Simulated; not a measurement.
Entries from a set of simulations; values are calculated unless marked as measured.

```json
{"subject": "KH (model cell, started as zinc blende): relaxing the cell for a phonon run", "lattice_ang": [[-0.0, 3.063, 3.063], [3.063, -0.0, 3.063], [3.063, 3.063, -0.0]], "atoms": [["K", 0.0, 1.0, 1.0], ["H", 0.25, 0.25, 0.25]], "method": "DFT PBEsol, scalar-relativistic, plane waves, PAW; PAW set soft_1", "program": "unnamed code", "settings_of_one_run": "cutoff 420 eV, 8×8×8 k-mesh, fixed occupations, PAW set soft 1", "cost": "3 runs, 9.7 s in all on 4 threads of Intel Xeon Platinum 8488C (Sapphire Rapids), shared host (the runs of this entry)", "notes": "The structure was built from a prototype and need not be the compound’s stable phase. The PAW files were made for PBE and serve the other functionals too. The starting cell was built on a prototype and not taken from a measurement, so the phase need not exist.", "results": {"space_group_after_relaxation_within_0p01_a": "F-43m", "lattice_constant_a": "6.126 Å", "lattice_constant_b": "6.126 Å", "lattice_constant_c": "6.126 Å", "volume_per_atom": "28.7 Å³", "gap_on_the_k_mesh": "3.54 eV"}}
```

[Logs are printed without paths, hosts, clocks, repeated set-up lines and the standing remarks that a program may print on its own settings, such as how far it seeks lower states.]

[Hosts, paths, dates, database ids (printed as entryN), source tags and the programs' standing remarks are cut or masked in the printed files.]
